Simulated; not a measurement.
# How fast states decay through KYTeS, part 2 of 3

A new crystal, KYTeS: structure, gap and complex bands. It is built by putting S for part of the Te in the KYTe2 structure of space group R-3m, with the volume rescaled by atomic radii. The parent structure comes from the Materials Project.

r2SCAN DFT, plane waves, PAW files (the session's first sound run).

So far. Step 2 (Relaxing the new crystal): The largest force component on a free atom ends at 0.0049 eV/Å.

The structure was built from a prototype and need not be the compound's stable phase.

**3. The bulk crystal and its band edges**

The energy window and the wavevectors of the next steps follow from the band edges, so these are searched first, off the mesh as well.

The input, input.yaml:

```yaml
crystal:
  lattice:
    - [2.1241794996, 1.2263956059, 7.7934459427]
    - [-2.1241794996, 1.2263956059, 7.7934459427]
    - [0.0, -2.4527912118, 7.7934459427]
  atoms:
    - { symbol: K, position: [0.5068685945, 0.5068685945, 0.5068685945] }
    - { symbol: "Y", position: [-0.0089526853, -0.0089526853, -0.0089526853] }
    - { symbol: S, position: [0.2656446223, 0.2656446223, 0.2656446223] }
    - { symbol: Te, position: [0.7364394685, 0.7364394685, 0.7364394685] }
kpoints:
  mp_grid: { grid: [6, 6, 6] }
  band_path: { path: [VBM, CBM], npoints: 30 }
scf:
  occupations: { method: fixed }
hamiltonian:
  xc: r2scan
output:
  eigenvalues: true
  write_potential: true
  write_density: true
  volumetric_format: npy
  elf: true
```

The run is started by

```console
$ dft run input.yaml --threads 2 --pin off --max-ram 4096MiB --backend cpu --events-out ev --progress --plain --runs-dir out
```

Numbers of over 12 decimals in the logs are rounded to 6 here.

What it wrote:

```text
[...]
Crystal: 4 atoms, lattice volume = 121.816 Å³
Basis set: ecut = 500 eV, 3125 PW (Γ), FFT grids on a1−a2, a2, −a2+a3, exchange–correlation on 128×240×128 points (64 copies of the dense FFT grid, shifted against one another)
Bands: 26, of which v1, the nominal top of the filled ones, is band 21 counted from 1 (20 counted from 0)
Symmetry: 6 space group operations
[...]
k-points: 32 of 216 (time reversal used)
[...]
SCF iter   1: F=—  HF=-13310.393679 eV  |F-HF|=—  |Δ(HF+E_count)|=         —  Δρ=4.49e-3  dr2=6.01e-2  dr2_τ=1.13e-2  ethr=1.77e-3  ⟨swp⟩=5.1  Hψ=3104  notcnv=0  defer=75
[...]
SCF iter   7: F=-13310.426680 eV  HF=-13310.426680 eV  |F-HF|=4.83e-9  |Δ(HF+E_count)|=   8.55e-8  Δρ=2.77e-6  dr2=1.16e-8  dr2_τ=8.98e-10  ethr=2.38e-10  ⟨swp⟩=10.3  Hψ=3568  notcnv=0
SCF 1 converged in 7 iterations: F = -13310.426680 eV  dr2 = 1.16e-8
[...]
NSCF: frozen V_eff on 32 k-points
[...]
SCF converged after 7 iterations
Free energy (F): -13310.426680 eV
[...]
Internal energy: -13310.426680 eV  (E = F + TS)
E sigma→0 (E₀):  -13310.426680 eV
Fermi energy:    6.524782 eV
[...]
--- Band table (eV; the first three rows and the last of 32) ---
  k-point 0: bands = [... 17 lower, 4.0011, 5.5560, 6.5248, 6.5248, 9.1934, 9.1934, 9.3124, 9.7905, ... 1 higher]
  k-point 1: bands = [... 17 lower, 4.0352, 5.2524, 5.7408, 6.1960, 9.0047, 9.6688, 9.6778, 10.2733, ... 1 higher]
  k-point 2: bands = [... 17 lower, 4.0718, 4.2247, 5.2649, 5.7770, 8.6499, 10.2108, 10.3218, 10.8388, ... 1 higher]
  k-point 31: bands = [... 17 lower, 4.0229, 4.7098, 6.4360, 6.4360, 9.2295, 9.2295, 9.5412, 10.6528, ... 1 higher]
```

Run time: 34 s. Hardware: 2 threads of Arm Neoverse V2, shared host; peak memory 0.6 GiB; 68 s of CPU time.

The column dr2 measures how far the density is from self-consistency, as an energy; F and HF (Harris–Foulkes) agree once it is small.

Numbers from this step:

```
Fermi energy        : 6.525 eV
gap on the k-mesh   : 1.649 eV
gap on path         : 1.649 eV, by band count; negative where bands overlap
direct gap on path  : 2.513 eV
edge places on path : 0, 0.8952 1/A along the path
```

Electronic bands along the path, in eV, zero at the Fermi level (highest filled level under fixed occupations); v1 is the highest filled band, c1 the lowest empty one:

| point | v4 | v3 | v2 | v1 | c1 | c2 | c3 | c4 |
| --- | --- | --- | --- | --- | --- | --- | --- | --- |
| VBM | -2.52 | -0.97 | 0.00 | 0.00 | 2.67 | 2.67 | 2.79 | 3.27 |
| halfway | -2.46 | -1.89 | -1.08 | -0.59 | 2.27 | 3.34 | 3.48 | 4.37 |
| CBM | -2.47 | -2.12 | -1.42 | -0.86 | 1.65 | 3.97 | 4.09 | 4.36 |

ELF in the ac plane of the conventional cell at fractional y = 0.000, with atoms of K and Y and S and Te within 0.2 Å of it. It is the smooth field of the valence electrons, not physical close to the nuclei.

Values, 24 rows by 14 columns, each cell a mean:
```
0.59 0.56 0.43 0.27 0.29 0.44 0.52 0.53 0.50 0.37 0.24 0.32 0.50 0.58
0.05 0.10 0.25 0.48 0.65 0.70 0.69 0.68 0.70 0.70 0.60 0.37 0.15 0.06
0.04 0.07 0.17 0.32 0.46 0.52 0.54 0.54 0.53 0.50 0.40 0.24 0.10 0.04
0.02 0.02 0.02 0.03 0.04 0.08 0.12 0.14 0.11 0.06 0.04 0.02 0.02 0.02
0.46 0.40 0.25 0.11 0.05 0.08 0.18 0.21 0.15 0.07 0.07 0.17 0.32 0.44
0.75 0.81 0.82 0.72 0.50 0.23 0.06 0.04 0.13 0.36 0.61 0.77 0.82 0.77
0.30 0.57 0.81 0.82 0.66 0.35 0.09 0.05 0.18 0.50 0.76 0.84 0.74 0.42
0.67 0.64 0.55 0.37 0.17 0.08 0.08 0.08 0.06 0.10 0.26 0.47 0.61 0.67
0.08 0.08 0.12 0.21 0.32 0.38 0.41 0.41 0.40 0.36 0.27 0.16 0.09 0.08
0.03 0.06 0.21 0.46 0.65 0.73 0.73 0.73 0.73 0.70 0.57 0.35 0.13 0.04
0.13 0.10 0.10 0.20 0.40 0.59 0.69 0.70 0.65 0.51 0.31 0.15 0.10 0.12
0.76 0.78 0.68 0.41 0.12 0.08 0.16 0.20 0.12 0.08 0.25 0.55 0.74 0.77
0.77 0.81 0.76 0.51 0.17 0.05 0.09 0.11 0.06 0.06 0.30 0.65 0.81 0.80
0.23 0.19 0.12 0.14 0.29 0.50 0.64 0.67 0.59 0.40 0.20 0.10 0.14 0.22
0.02 0.04 0.12 0.29 0.48 0.59 0.64 0.65 0.62 0.55 0.39 0.19 0.06 0.03
0.29 0.25 0.19 0.12 0.09 0.11 0.13 0.15 0.13 0.10 0.10 0.15 0.22 0.28
0.52 0.56 0.62 0.60 0.45 0.23 0.08 0.06 0.14 0.33 0.53 0.62 0.59 0.53
0.05 0.14 0.37 0.58 0.69 0.56 0.23 0.13 0.38 0.66 0.66 0.50 0.26 0.08
0.49 0.55 0.63 0.67 0.58 0.34 0.11 0.06 0.19 0.46 0.65 0.67 0.60 0.51
0.60 0.53 0.37 0.19 0.08 0.08 0.14 0.16 0.10 0.06 0.11 0.27 0.45 0.58
0.03 0.03 0.02 0.02 0.04 0.09 0.14 0.16 0.11 0.05 0.02 0.02 0.02 0.03
0.02 0.03 0.09 0.22 0.35 0.41 0.43 0.44 0.43 0.39 0.30 0.16 0.06 0.03
0.33 0.28 0.19 0.21 0.43 0.64 0.72 0.73 0.69 0.55 0.32 0.19 0.24 0.32
0.65 0.79 0.76 0.41 0.11 0.16 0.27 0.29 0.23 0.13 0.21 0.61 0.81 0.73
```
Columns run along a (4.2 Å), rows up along c (23.4 Å), edges of the conventional cell, whose origin can differ from the input's. Atoms in or near the plane, at fractional coordinates: K at (0.00, 0.49), Y at (0.00, 0.01), S at (0.00, 0.73), Te at (0.00, 0.26).

Valence density in the ac plane of the conventional cell at fractional y = 0.000, with atoms of K and Y and S and Te within 0.2 Å of it. It is the smooth field of the valence electrons, not physical close to the nuclei.

Ten steps, logarithmic in the rise over the least value, from '_' (0 e/Å³) to '@' (12 e/Å³), each cell a mean:
```
++++--::..............--==++
____......::::::::::....____
________............________
______________..____________
______________..____________
====--::..__________..::--==
--====--::..______..::======
--::::................::::::
________....::::::....______
______....::::::::::..______
________............________
****==::____________..--++**
##**++::____________..--++**
....______..........____....
________..::::::::....______
________......::....________
==----::............::::--==
@@%%**--::..____....--==##@@
**++--::..________..::::==++
..__________________________
____________....____________
__________..........________
--::........::::::......::--
####++--............::==**##
```
Columns run along a (4.2 Å), rows up along c (23.4 Å), edges of the conventional cell, whose origin can differ from the input's. Atoms in or near the plane, at fractional coordinates: K at (0.00, 0.49), Y at (0.00, 0.01), S at (0.00, 0.73), Te at (0.00, 0.26).

Electrostatic potential energy in the ac plane of the conventional cell at fractional y = 0.000, with atoms of K and Y and S and Te within 0.2 Å of it. With pseudopotentials it is smooth inside the atoms' cores, unlike the true potential.

Ten even steps from '_' (-32 eV) to '@' (11 eV), each cell a mean:
```
::--++##%%@@@@@@@@@@%%**==::
@@@@@@@@@@@@%%%%%%@@@@@@@@@@
@@@@@@@@@@@@@@@@@@@@@@@@@@@@
@@@@@@@@@@@@@@@@@@@@@@@@@@@@
@@@@@@@@@@@@%%%%@@@@@@@@@@@@
==++##@@@@@@@@@@@@@@@@%%**==
....--%%@@@@@@@@@@@@%%**::..
%%%%@@@@%%%%####%%%%@@@@@@%%
@@@@@@@@@@%%%%%%%%@@@@@@@@@@
@@@@@@@@@@@@%%%%%%@@@@@@@@@@
@@@@@@@@@@@@@@@@@@@@@@@@@@@@
::--++%%@@@@@@@@@@@@%%##==::
....==##%%@@@@@@@@@@%%**--..
%%%%@@@@@@@@@@@@@@@@@@@@@@%%
@@@@@@@@@@@@@@%%@@@@@@@@@@@@
@@@@@@@@%%%%%%##%%%%@@@@@@@@
######%%@@%%%%%%%%@@@@%%####
@@@@****%%@@@@@@@@@@##++%%@@
######%%@@@@@@@@@@@@@@##**##
@@@@@@@@@@@@@@@@@@@@@@@@@@@@
@@@@@@@@@@@@%%%%@@@@@@@@@@@@
@@@@@@@@@@@@@@@@@@@@@@@@@@@@
++**##%%@@@@@@@@@@@@@@%%##**
____..++%%@@@@@@@@%%##--____
```
Columns run along a (4.2 Å; values clipped at the 3rd and 97th percentile), rows up along c (23.4 Å), edges of the conventional cell, whose origin can differ from the input's. Atoms in or near the plane, at fractional coordinates: K at (0.00, 0.49), Y at (0.00, 0.01), S at (0.00, 0.73), Te at (0.00, 0.26).

The searched edges give 1.65 eV, as on the mesh.

**4. Decaying states in the gap**

This step: r2SCAN DFT, plane waves, PAW files; complex bands by layer matching along the plane's normal.

The same crystal is laid in a cell whose first two vectors span the (001) plane (indices of the standard conventional cell, whose axes can be ordered otherwise than in the bulk input). At fixed energy and wavevector in the plane the solver finds all kz, real and complex. A few wavevectors are listed, (0, 0), (0, -0.5) and (0.5, 0) in units of the plane's reciprocal vectors; the slowest state needn't be among them.

The input, input.yaml:

```yaml
crystal:
  lattice:
    - [4.248358999, 0.0, 0.0]
    - [2.1241795, 3.679186818, 0.0]
    - [2.1241795, -1.226395606, 7.793445943]
  atoms:
    - { symbol: K, position: [0.013737189, 0.4931314055, 0.4793942165] }
    - { symbol: "Y", position: [0.9820946294, 0.0089526853, 0.0268580559] }
    - { symbol: S, position: [0.5312892446, 0.7343553777, 0.2030661331] }
    - { symbol: Te, position: [0.472878937, 0.2635605315, 0.7906815945] }
kpoints:
  mp_grid: { grid: [6, 6, 6] }
scf:
  occupations: { method: fixed }
hamiltonian:
  xc: r2scan
output:
  eigenvalues: true
  transmission:
    leads: [[0, 0]]
    kpoints: [[0.0, 0.0], [0.0, -0.5], [0.5, 0.0]]
    e_range: [-1.0, 2.65]
    de: 0.09
```

What it wrote:

```text
[...]
Crystal: 4 atoms, lattice volume = 121.816 Å³
Basis set: ecut = 500 eV, 3125 PW (Γ), exchange–correlation on 128×128×240 points (64 copies of the dense FFT grid, shifted against one another)
Bands: 26, of which v1, the nominal top of the filled ones, is band 21 counted from 1 (20 counted from 0)
Symmetry: 6 space group operations
[...]
k-points: 32 of 216 (time reversal used)
[...]
SCF iter   1: F=—  HF=-13310.393665 eV  |F-HF|=—  |Δ(HF+E_count)|=         —  Δρ=4.49e-3  dr2=6.00e-2  dr2_τ=1.13e-2  ethr=1.77e-3  ⟨swp⟩=5.0  Hψ=3102  notcnv=0  defer=76
[...]
SCF iter   7: F=-13310.426680 eV  HF=-13310.426680 eV  |F-HF|=4.86e-9  |Δ(HF+E_count)|=   8.72e-8  Δρ=2.78e-6  dr2=1.17e-8  dr2_τ=9.03e-10  ethr=2.38e-10  ⟨swp⟩=10.2  Hψ=3611  notcnv=0
SCF 1 converged in 7 iterations: F = -13310.426680 eV  dr2 = 1.17e-8
[...]
transmission: 11 of 33 steps passed
transmission: 22 of 33 steps passed
transmission: 33 of 33 steps passed
SCF converged after 7 iterations
Free energy (F): -13310.426680 eV
[...]
Internal energy: -13310.426680 eV  (E = F + TS)
E sigma→0 (E₀):  -13310.426680 eV
Fermi energy:    6.524781 eV
[...]
--- Band table (eV; the first three rows and the last of 32) ---
  k-point 0: bands = [... 17 lower, 4.0011, 5.5560, 6.5248, 6.5248, 9.1934, 9.1934, 9.3124, 9.7905, ... 1 higher]
  k-point 1: bands = [... 17 lower, 4.0065, 5.3522, 6.5022, 6.5022, 9.2024, 9.2024, 9.4449, 9.9163, ... 1 higher]
  k-point 2: bands = [... 17 lower, 4.0174, 4.9392, 6.4578, 6.4578, 9.2204, 9.2204, 9.5317, 10.3700, ... 1 higher]
  k-point 31: bands = [... 17 lower, 3.7891, 4.5766, 4.6554, 4.8466, 9.4248, 9.8190, 10.2633, 11.1898, ... 1 higher]
--- Transmission ---
  basis      : 163 plane waves across, 11 finite elements along
  points     : 3, as listed
  energies   : 41 from -1.000000 to 2.600000 eV about the Fermi level, 0.090000 eV apart; the leads are filled to 0.824308 eV, and channels, transmission and decay are at 0.800000 eV
  crystal 0  : K1Te1Y1S1, at the sites [0, 0], period 7.7934 Å: whole cells are its period
    offset         : up to 0.0000 Å between an atom of the period and one for which it stands
    channels       : 0.000000e0 a spin
    conductance    : none, the energies end too early or step too widely for 300 K: set another output.transmission.e_range or a lower de, or, where they end at an eighth of basis.ecutwfc, a higher one
    slowest decay  : 0.2473 /Å at (0.0000, 0.0000)
```

Run time: 31 s. Hardware: 2 threads; peak memory 0.68 GiB; 52 s of CPU time.

Numbers from this step:

* level to which the leads are filled: 0.8243 eV from the Fermi level
* decay constant at the filling level, zone centre: 0.2473 Å⁻¹
* decay constant at the filling level, slowest listed point: 0.2473 Å⁻¹

K parallel (0, 0); values up to 1.5 1/Å, a degenerate pair printed once or twice; energies at which all values exceed this have no row. Table of Im kz of the slowest decaying states by energy, zero at the highest filled level on the SCF mesh:

| energy (eV) | decay 1 (Å⁻¹) | decay 2 (Å⁻¹) | decay 3 (Å⁻¹) | decay 4 (Å⁻¹) |
| --- | --- | --- | --- | --- |
| -1.00 | 0.495 | 1.02 | 1.07 | - |
| -0.82 | 0.105 | 0.469 | 1.00 | 1.05 |
| -0.73 | 0.130 | 0.453 | 0.997 | 1.05 |
| -0.55 | 0.166 | 0.412 | 0.981 | 1.03 |
| -0.46 | 0.179 | 0.385 | 0.973 | 1.02 |
| -0.28 | 0.200 | 0.308 | 0.957 | 0.997 |
| -0.10 | 0.0901 | 0.216 | 0.941 | 0.976 |
| -0.01 | 0.222 | 0.933 | 0.966 | - |
| 0.17 | 0.232 | 0.282 | 0.916 | 0.944 |
| 0.26 | 0.236 | 0.325 | 0.907 | 0.933 |
| 0.44 | 0.242 | 0.377 | 0.889 | 0.910 |
| 0.62 | 0.246 | 0.409 | 0.871 | 0.886 |
| 0.71 | 0.247 | 0.421 | 0.862 | 0.874 |
| 0.89 | 0.247 | 0.439 | 0.843 | 0.848 |
| 0.98 | 0.247 | 0.445 | 0.833 | 0.835 |
| 1.16 | 0.244 | 0.455 | 0.806 | 0.813 |
| 1.34 | 0.240 | 0.461 | 0.776 | 0.791 |
| 1.43 | 0.237 | 0.463 | 0.760 | 0.780 |
| 1.61 | 0.230 | 0.464 | 0.726 | 0.758 |
| 1.70 | 0.225 | 0.464 | 0.708 | 0.746 |
| 1.88 | 0.214 | 0.461 | 0.668 | 0.721 |
| 2.06 | 0.199 | 0.455 | 0.622 | 0.694 |
| 2.15 | 0.191 | 0.451 | 0.597 | 0.680 |
| 2.33 | 0.169 | 0.435 | 0.537 | 0.649 |
| 2.42 | 0.156 | 0.418 | 0.506 | 0.632 |
| 2.60 | 0.119 | 0.291 | 0.461 | 0.593 |

K parallel (0, -0.5); values up to 1.5 1/Å, a degenerate pair printed once or twice; energies at which all values exceed this have no row. Table of Im kz of the slowest decaying states by energy, zero at the highest filled level on the SCF mesh:

| energy (eV) | decay 1 (Å⁻¹) | decay 2 (Å⁻¹) | decay 3 (Å⁻¹) | decay 4 (Å⁻¹) |
| --- | --- | --- | --- | --- |
| -1.00 | 0.263 | 0.374 | 0.574 | 0.769 |
| -0.82 | 0.279 | 0.293 | 0.583 | 0.759 |
| -0.73 | 0.304 | 0.402 | 0.587 | 0.754 |
| -0.55 | 0.321 | 0.505 | 0.592 | 0.743 |
| -0.46 | 0.328 | 0.536 | 0.593 | 0.737 |
| -0.28 | 0.337 | 0.580 | 0.594 | 0.726 |
| -0.10 | 0.343 | 0.593 | 0.611 | 0.714 |
| -0.01 | 0.344 | 0.592 | 0.623 | 0.708 |
| 0.17 | 0.344 | 0.589 | 0.642 | 0.695 |
| 0.26 | 0.343 | 0.586 | 0.650 | 0.689 |
| 0.44 | 0.337 | 0.580 | 0.663 | 0.677 |
| 0.62 | 0.328 | 0.573 | 0.666 | 0.672 |
| 0.71 | 0.321 | 0.568 | 0.660 | 0.675 |
| 0.89 | 0.304 | 0.559 | 0.649 | 0.680 |
| 0.98 | 0.293 | 0.554 | 0.643 | 0.682 |
| 1.16 | 0.264 | 0.542 | 0.633 | 0.683 |
| 1.34 | 0.222 | 0.531 | 0.622 | 0.683 |
| 1.43 | 0.193 | 0.525 | 0.617 | 0.682 |
| 1.61 | 0.0866 | 0.512 | 0.607 | 0.679 |
| 1.70 | 0.506 | 0.602 | 0.677 | 1.13 |
| 1.88 | 0.493 | 0.591 | 0.672 | 1.11 |
| 2.06 | 0.0982 | 0.480 | 0.581 | 0.665 |
| 2.15 | 0.147 | 0.473 | 0.576 | 0.661 |
| 2.33 | 0.199 | 0.459 | 0.565 | 0.651 |
| 2.42 | 0.215 | 0.452 | 0.560 | 0.646 |
| 2.60 | 0.237 | 0.437 | 0.549 | 0.634 |

K parallel (0.5, 0); values up to 1.5 1/Å, a degenerate pair printed once or twice; energies at which all values exceed this have no row. Im kz of the slowest decaying states against energy, zero at the highest filled level on the SCF mesh:

| energy (eV) | decay 1 (Å⁻¹) | decay 2 (Å⁻¹) | decay 3 (Å⁻¹) | decay 4 (Å⁻¹) |
| --- | --- | --- | --- | --- |
| -1.00 | 0.263 | 0.374 | 0.574 | 0.769 |
| -0.73 | 0.304 | 0.402 | 0.587 | 0.754 |
| -0.46 | 0.328 | 0.536 | 0.593 | 0.737 |
| -0.19 | 0.340 | 0.594 | 0.597 | 0.720 |
| -0.01 | 0.344 | 0.592 | 0.623 | 0.708 |
| 0.26 | 0.343 | 0.586 | 0.650 | 0.689 |
| 0.53 | 0.333 | 0.577 | 0.667 | 0.671 |
| 0.80 | 0.313 | 0.564 | 0.654 | 0.678 |
| 1.07 | 0.280 | 0.548 | 0.638 | 0.683 |
| 1.34 | 0.222 | 0.531 | 0.622 | 0.683 |
| 1.61 | 0.0866 | 0.512 | 0.607 | 0.679 |
| 1.79 | 0.499 | 0.597 | 0.675 | 1.12 |
| 2.06 | 0.0982 | 0.480 | 0.581 | 0.665 |
| 2.33 | 0.199 | 0.459 | 0.565 | 0.651 |
| 2.60 | 0.237 | 0.437 | 0.549 | 0.634 |

At the listed wavevectors the last open channel is at -0.01 eV and the next at +1.70 eV on the grid. At +0.80 eV, the grid energy nearest the filling level (the middle of the gap on the SCF mesh), the slowest state at the listed wavevectors decays with κ = 0.247 Å⁻¹, its amplitude falling by e over 4.0 Å. Through 1 nm of this crystal that state's transmission falls by exp(−2 × 0.247 Å⁻¹ × 10 Å) = 0.0071.

(Part 2 of 3 ends here.)

[Logs are printed without paths, hosts, clocks, repeated set-up lines and the standing remarks that a program may print on its own settings, such as how far it seeks lower states.]

[Hosts, paths, dates, database ids (printed as entryN), source tags and the programs' standing remarks are cut or masked in the printed files.]

[New means built here by substitution; the compound itself may be known and measured.]
